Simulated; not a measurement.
# GeCl2 monolayer (1T): from the cell to its phonons

Wanted: vibrations and spectra of GeCl2 monolayer (1T); the cell is already relaxed. After the zone centre comes a 3×3×1 q mesh on a 9×9×1 k mesh.

Calculated with an electronic-structure code; DFT LDA, scalar-relativistic, plane waves, PAW.

**1. Set-up**

The cell holds 3 atoms: 1 Ge and 2 Cl. Cell: a = 3.790 Å, b = 3.790 Å, c = 29.200 Å, α = 90.0°, β = 90.0°, γ = 120.0°. Vacuum lies along c.

Coordinates:

```cif
data_structure
_symmetry_space_group_name_H-M 'P 1'
_symmetry_Int_Tables_number 1
_cell_length_a 3.7905
_cell_length_b 3.7905
_cell_length_c 29.2000
_cell_angle_alpha 90.000
_cell_angle_beta 90.000
_cell_angle_gamma 120.000
_cell_volume 363.33
loop_
_atom_site_label
_atom_site_type_symbol
_atom_site_fract_x
_atom_site_fract_y
_atom_site_fract_z
_atom_site_occupancy
Ge1 Ge 0.00000 0.00000 0.34247 1
Cl2 Cl 0.33333 0.66667 0.39272 1
Cl3 Cl 0.66667 0.33333 0.29221 1
```

**2. Linear response at the zone centre**

The cell comes from relaxations at this level that are not shown. The zone centre comes first: it holds the modes that light can see, as far as symmetry allows. The response to a homogeneous field gives the Born charges and the dielectric tensor, and its change with displacement the Raman tensors.

input.yaml reads:

```yaml
crystal:
  lattice:
    - [3.790459879, 0.0, 0.0]
    - [-1.8952299395, 3.2826345472, 0.0]
    - [0.0, 0.0, 29.2]
  atoms:
    - { symbol: Ge, position: [0.0, 0.0, 0.3424657534] }
    - { symbol: Cl, position: [0.3333333333, 0.6666666667, 0.3927215436] }
    - { symbol: Cl, position: [0.6666666667, 0.3333333333, 0.2922099632] }
  periodic: [true, true, false]
kpoints:
  mp_grid: { grid: [9, 9, 1] }
hamiltonian:
  xc: lda
scf:
  occupations: { method: fixed }
output:
  eigenvalues: true
phonons:
  method: dfpt
  dielectric: true
  raman: true
```

The run is started by

```console
$ dft run input.yaml --threads 8 --pin off --max-ram 14336MiB --backend cpu --events-out ev --progress --plain --runs-dir out
```

Numbers of over 12 decimals in the logs are rounded to 6 here.

What it wrote:

```text
Warning: phonons.dielectric: true without phonons.rigid_motions: the static dielectric tensor ε⁰ will be withheld (ε∞, Z* and the rows of modes are given); for a crystal or a slab, whose only rigid motions are the translations, set phonons.rigid_motions: translations
Warning: crystal.symmetry: narrowed to the stabiliser of the run's FFT grids — unitary ops 12 → 6. A phonons.method: dfpt run fills in the rows of the dynamical matrix that it does not solve by its symmetry operations, which is exact only for operations that map its FFT grids onto themselves: filled in by any other, the frequencies could depend on the order in which like atoms are typed, or, by more than the grids' own error, on where the crystal sits among the grids' points. Excluded: 6 operations. The run can therefore solve more perturbations, solve them on more k-points, or both, and cost more. [rest of the remark cut]
Engine: dft, aarch64-unknown-linux-gnu
Pseudopotentials: kind: paw
Pseudopotential: Ge, paw, valence charge 14, recommended cutoff 420 eV (normal), Ge.paw
Pseudopotential: Cl, paw, valence charge 7, recommended cutoff 420 eV (normal), Cl.paw
Functional definition: SPW92
  exchange = slater_x
  correlation = pw_c
Crystal: 3 atoms, lattice volume = 363.327 Å³
Basis set: ecut = 420 eV, 7081 PW (Γ), exchange–correlation on 54×54×400 points (8 copies of the dense FFT grid, shifted against one another)
Bands: 18, of which v1, the nominal top of the filled ones, is band 14 counted from 1 (13 counted from 0)
Symmetry: 12 space group operations
k-points: 25 of 81 (irreducible under 2 space group operations, time reversal used)
Non-local potential: Ge, projectors of the file, l = 0: 2, l = 1: 2, l = 2: 3, l = 3: 1
Non-local potential: Cl, projectors of the file, l = 0: 2, l = 1: 2, l = 2: 2
PAW form: soft (Blöchl's): semilocal exchange-correlation on the pseudo side does not see the compensation charge
PAW frozen core: Ge, regenerated for the run's functional, and the local potential with it (the file was generated under x = pbe(κ = 0.804, μ = 0.219515), c = pbe(β = 0.066725))
PAW frozen core: Cl, regenerated for the run's functional, and the local potential with it (the file was generated under x = pbe(κ = 0.804, μ = 0.219515), c = pbe(β = 0.066725))
PAW one-centre angular grid: Ge, 590 points (default); XC on 64 Gauss nodes
PAW one-centre angular grid: Cl, 110 points (default); XC on 64 Gauss nodes
Initial density: superposition of atomic densities (neutral atoms: chi_scale 0, normalization atom), corrected by the library's trained network
Initial wavefunctions: pseudopotential atomic-orbital guess
Functional: x = slater, c = lda
SCF iter   1: F=—  HF=-6305.967692 eV  |F-HF|=—  |Δ(HF+E_count)|=         —  Δρ=2.81e-3  dr2=4.38e-2  ethr=1.77e-3  ⟨swp⟩=6.1  Hψ=2633  notcnv=0  defer=37
preconditioner: auto → none  [insulator: Δε(μ)=2.404 eV  Ē_g=10.558 eV  n_scr=16 (ndim 8)  ℏωp=8.3 eV  f_vac=0.776  ε∞_Penn≈1.6]
SCF iter   2: F=—  HF=-6305.958604 eV  |F-HF|=—  |Δ(HF+E_count)|=   9.09e-3  Δρ=1.56e-3  dr2=1.35e-2  ethr=1.56e-4  ⟨swp⟩=4.5  Hψ=1095  notcnv=0  defer=49
SCF iter   3: F=—  HF=-6305.955156 eV  |F-HF|=—  |Δ(HF+E_count)|=   3.45e-3  Δρ=7.41e-4  dr2=1.05e-3  ethr=4.82e-5  ⟨swp⟩=3.1  Hψ=737  notcnv=0  defer=49
SCF iter   4: F=—  HF=-6305.955166 eV  |F-HF|=—  |Δ(HF+E_count)|=   1.07e-5  Δρ=1.52e-4  dr2=8.43e-5  ethr=3.74e-6  ⟨swp⟩=2.2  Hψ=872  notcnv=0  defer=49
SCF iter   5: F=—  HF=-6305.955147 eV  |F-HF|=—  |Δ(HF+E_count)|=   1.95e-5  Δρ=4.55e-5  dr2=4.22e-6  ethr=3.01e-7  ⟨swp⟩=3.1  Hψ=931  notcnv=0  defer=49
SCF iter   6: F=—  HF=-6305.955154 eV  |F-HF|=—  |Δ(HF+E_count)|=   7.24e-6  Δρ=1.11e-5  dr2=2.57e-7  ethr=1.51e-8  ⟨swp⟩=2.2  Hψ=834  notcnv=0  defer=46
SCF iter   7: F=—  HF=-6305.955131 eV  |F-HF|=—  |Δ(HF+E_count)|=   2.33e-5  Δρ=9.08e-6  dr2=2.20e-7  ethr=9.18e-10  ⟨swp⟩=3.0  Hψ=975  notcnv=0  defer=43
SCF iter   8: F=—  HF=-6305.955131 eV  |F-HF|=—  |Δ(HF+E_count)|=   2.54e-7  Δρ=2.59e-6  dr2=1.52e-8  ethr=7.87e-10  ⟨swp⟩=2.1  Hψ=819  notcnv=0  defer=42
SCF iter   9: F=—  HF=-6305.955131 eV  |F-HF|=—  |Δ(HF+E_count)|=   2.15e-8  Δρ=2.50e-7  dr2=1.92e-10  ethr=5.42e-11  ⟨swp⟩=2.4  Hψ=820  notcnv=0  defer=42
SCF iter  10: F=-6305.955131 eV  HF=-6305.955131 eV  |F-HF|=5.28e-11  |Δ(HF+E_count)|=  4.55e-11  Δρ=1.77e-8  dr2=1.70e-12  ethr=1.00e-12  ⟨swp⟩=21.5  Hψ=4381  notcnv=0
SCF 1 converged in 10 iterations: F = -6305.955131 eV  dr2 = 1.70e-12
  greatest PAW one-centre occupation: 0.999 electrons in one spin orbital (limit 2), on the Ge atom at site 0 (counted from 0), in its partial waves of l = 2
NSCF: frozen V_eff on 2 k-points
DFPT response loops at Γ: preconditioner auto → none (the input reference at scf.mixing.eps_inf says where Resta's filter doesn't serve); β = 0.50; Broyden in place of MSR1
── the response to a field inside a basis, on 16×16×2 k-points: an SCF that follows is theirs, and a resumed run solves both again ──
Bands: 15, of which v1, the nominal top of the filled ones, is band 14 counted from 1 (13 counted from 0)
k-points: 136 of 512 (irreducible under 2 space group operations, time reversal used)
Initial density: handed on by an earlier stage of this run
Initial wavefunctions: pseudopotential atomic-orbital guess (no wavefunctions were taken with the density)
Eigensolver: Dense (136 Hₖ)
SCF iter   1: F=—  HF=-6305.951355 eV  |F-HF|=—  |Δ(HF+E_count)|=         —  Δρ=5.01e-5  dr2=2.13e-6  ethr=1.00e-1
preconditioner: auto → none  [insulator: Δε(μ)=2.525 eV  Ē_g=9.285 eV  n_scr=16 (ndim 8)  ℏωp=8.3 eV  f_vac=0.778  ε∞_Penn≈1.8]
SCF iter   2: F=—  HF=-6305.951354 eV  |F-HF|=—  |Δ(HF+E_count)|=   1.45e-6  Δρ=3.13e-5  dr2=1.22e-6  ethr=7.62e-9
SCF iter   3: F=—  HF=-6305.951354 eV  |F-HF|=—  |Δ(HF+E_count)|=   1.43e-7  Δρ=7.59e-6  dr2=2.37e-7  ethr=4.35e-9
SCF iter   4: F=—  HF=-6305.951354 eV  |F-HF|=—  |Δ(HF+E_count)|=   8.02e-8  Δρ=2.83e-6  dr2=7.67e-8  ethr=8.47e-10
SCF iter   5: F=—  HF=-6305.951354 eV  |F-HF|=—  |Δ(HF+E_count)|=   1.98e-8  Δρ=6.45e-7  dr2=7.55e-10  ethr=2.74e-10
SCF iter   6: F=-6305.951354 eV  HF=-6305.951354 eV  |F-HF|=2.00e-11  |Δ(HF+E_count)|=  1.34e-10  Δρ=1.23e-7  dr2=5.36e-11  ethr=2.69e-12
SCF 1 converged in 6 iterations: F = -6305.951354 eV  dr2 = 5.36e-11
DFPT response loops at Γ: mixed as the last ones told, above
DFPT response loops at Γ: mixed as the last ones told, above
DFPT response loops at Γ: mixed as the last ones told, above
SCF converged after 10 iterations
Free energy (F): -6305.955131 eV
Harris-Foulkes:  -6305.955131 eV  (|F-HF|=5.28e-11)
Internal energy: -6305.955131 eV  (E = F + TS)
E sigma→0 (E₀):  -6305.955131 eV
Fermi energy:    -6.959250 eV
--- Per-component energies (eV) ---
  E_band       = -533.566999
  E_kinetic    = 430.304491
  E_local      = -37046.407127  (includes V_loc(G=0)·N_el)
  E_nonlocal   = 474.909857
  E_hartree    = 18105.658237
  E_xc         = -285.897354
  E_vxc        = -306.229458  (∫ρ·V_xc dr)
  E_paw        = -3183.071154  (= ΣΔE_a)
  E_vpaw       = -297.461806  (= ΣTr[D̂ρ^β])
  E_aug_tail   = 0.000493  (compensation charges beyond the density's cutoff)
  E_ewald      = 15196.258116
  E_core_change = 2.289310  (= ΣΔE_core)
  E_smearing   = -0.000000  (= −TS)
  E_closure    = -0.000000  (closes the sum)
  Σ components = -6305.955131   (vs F -6305.955131, Δ=0.00e0)
--- Band table (eV; the first three rows and the last of 25) ---
  k-point 0: bands = [... 10 lower, -8.9517, -8.8567, -8.8567, -7.5642, -4.4760, -2.9220, -2.9220, -0.4797]
  k-point 1: bands = [... 10 lower, -9.1037, -8.9975, -8.7539, -7.2303, -4.0599, -3.0496, -2.7791, -0.2671]
  k-point 2: bands = [... 10 lower, -9.5699, -8.9619, -8.7583, -7.0466, -3.6495, -2.6561, -2.4757, 0.0304]
  k-point 24: bands = [... 10 lower, -9.8554, -9.2608, -8.8262, -6.9964, -2.7148, -2.5393, -2.0518, 0.8246]
--- Phonons (Γ-DFPT): 6 representative perturbations + reference, on 25 of 81 k-points (Σ response iterations 31) ---
  ASR residual: 3.806e-5 → 0.000e0 eV/Å²; symmetrization residual: 1.020e-5 eV/Å²
  The last average, over the group as it would stand without the narrowing to the FFT grids, took up to 1.477e-6 eV/Å² of the zone centre's force constants
  ASR residual per site (eV/Å²): 3.20e-5 3.81e-5 3.57e-5
  Γ frequencies (cm⁻¹): 0.00 0.00 0.00 72.07 72.07 164.74 164.74 201.65 268.19
  ε∞ (high-frequency dielectric tensor):
        1.917907     0.000000     0.000000
        0.000000     1.917907     0.000000
        0.000000    -0.000000     1.146812
  α∞ (the layer's polarisability for a field applied outside it; Å, Gaussian; ε∞ is over the cell's 29.200 Å):
        2.132907     0.000000     0.000000
        0.000000     2.132907     0.000000
        0.000000    -0.000000     0.341142
  ε⁰ (static dielectric tensor): not given — the deck does not say what the cell's rigid motions are, and on a molecule in a box or a wire the rigid rotations would enter the sum over the modes at Γ. For a crystal or a slab, whose only rigid motions are the translations, set phonons.rigid_motions: translations.
  Born effective charges Z* (e; rows j = field, columns β = displacement):
    site 0:
         4.22834    0.00000    0.00000
        -0.00000    4.22834   -0.00000
         0.00000    0.00000    0.43564
    site 1:
        -2.11417   -0.00000   -0.00000
         0.00000   -2.11417    0.00000
        -0.00000    0.00000   -0.21782
    site 2:
        -2.11417   -0.00000   -0.00000
        -0.00000   -2.11417    0.00000
        -0.00000    0.00000   -0.21782
  Z* charge neutrality: 4.333e-5 e pre-enforcement
  k-mesh period / interband length: 34.1 Å / 1.70 Å = 20.11 at k = (0.0000, 0.0000, 0.0000), direct gap 3.088 eV — 14 or more, which is no proof of convergence; an axis of the mesh has one division: compare the results on two meshes, or along an axis of vacuum in a longer cell
  Raman tensors (in the event stream and the table raman_tensors.tsv): an entry may err by 6.5e-3 Å², one of the second-order susceptibility by 2.7e-20 pm/V (basis, points and sum rule); their sum over the sites missed zero by 4.441e-16 Å² ahead of its enforcement
  optical modes at Γ without the LO–TO term, one row a degenerate level:
      ω (cm⁻¹)  modes    IR ((D/Å)²/amu)  static Raman (Å⁴/amu)  depolarisation
         72.07      2            22.9939                 0.0000               —
        164.74      2             0.0000                18.0382           0.750
        201.65      1             0.0000                 0.5283           0.518
        268.19      1             0.1220                 0.0000               —
```

Run time: 4.7 min. Hardware: 8 threads of Arm Neoverse V2, shared host; peak memory 3.8 GiB.

This step gave:

```
gap on the k-mesh                                       : 2.483 eV
sum-rule residual before enforcement                    : 3.81e-5 eV/Å²
miss of the charge sum rule                             : 4.33e-5 e
point group                                             : -3m
area per atom                                           : 4.148 Å²
highest optical mode at the zone centre (no LO-TO term) : 268.2 cm⁻¹
lowest optical zone-centre mode                         : 72.07 cm⁻¹
largest Born charge (third of the trace)                : 2.964 e
```

Without the LO-TO term. Patterns of degenerate modes are one choice out of their space. The modes at Γ (shares of kinetic energy by element, %):

```
mode  frequency (cm⁻¹)  symmetry  Ge %  Cl %
   1               0.0  acoustic    51    49
   2               0.0  acoustic    51    49
   3               0.0  acoustic    51    49
   4              72.1        Eu    49    51
   5              72.1        Eu    49    51
   6             164.7        Eg     0   100
   7             164.7        Eg     0   100
   8             201.7       A1g     0   100
   9             268.2       A2u    49    51
```

Displacements in mode 5 (72.1 cm⁻¹), the largest set to 1:
```
Ge1  0.29  0.98  0.00
Cl2 -0.30 -1.00  0.00
Cl3 -0.30 -1.00  0.00
```

Displacements in mode 7 (164.7 cm⁻¹), the largest set to 1:
```
Ge1  0.00  0.00  0.00
Cl2  0.62 -1.00  0.00
Cl3 -0.62  1.00  0.00
```

High-frequency dielectric tensor, averaged over the cell of height 29.2 Å or as lengthened by the program, vacuum included. Tensor:

```
       x      y      z
x  1.918      0      0
y      0  1.918      0
z      0      0  1.147
```

Born charge (rows field, columns displacement) (e), principal values of the symmetric part by kind of site:

```
atom  atoms with these values    low  middle   high   mean
 Ge1                        1   0.44    4.23   4.23   2.96
 Cl2                        2  -2.11   -2.11  -0.22  -1.48
```

In full for Cl2:

```
-2.11  0.00  0.00
 0.00 -2.11  0.00
 0.00  0.00 -0.22
```

Transverse modes. Lines of the infrared spectrum (strongest = 100):

```
position (cm⁻¹)  label  relative intensity
             72     Eu                 100
            165     Eg                 0.0
            202    A1g                 0.0
            268    A2u                 0.5
```

Activity x (w_L - w)^4 (n + 1)/w, 532 nm, 300 K. Raman lines, with heights relative to the strongest:

```
position (cm⁻¹)  label  relative intensity
             72     Eu                 0.0
            165     Eg                 100
            202    A1g                 2.1
            268    A2u                 0.0
```

Before it was imposed, the acoustic sum rule was missed by 3.8e-5 eV/Å² and the charge sum rule by 4.3e-5 e. Small misses are needed for a sound result but don't prove that mesh and cutoff are converged. The lowest optical mode is real, 72.1 cm⁻¹.

(Continued in part 2 of 2.)

[Logs are printed without paths, hosts, clocks, repeated set-up lines and the standing remarks that a program may print on its own settings, such as how far it seeks lower states.]

[Hosts, paths, dates, database ids (printed as entryN), source tags and the programs' standing remarks are cut or masked in the printed files.]
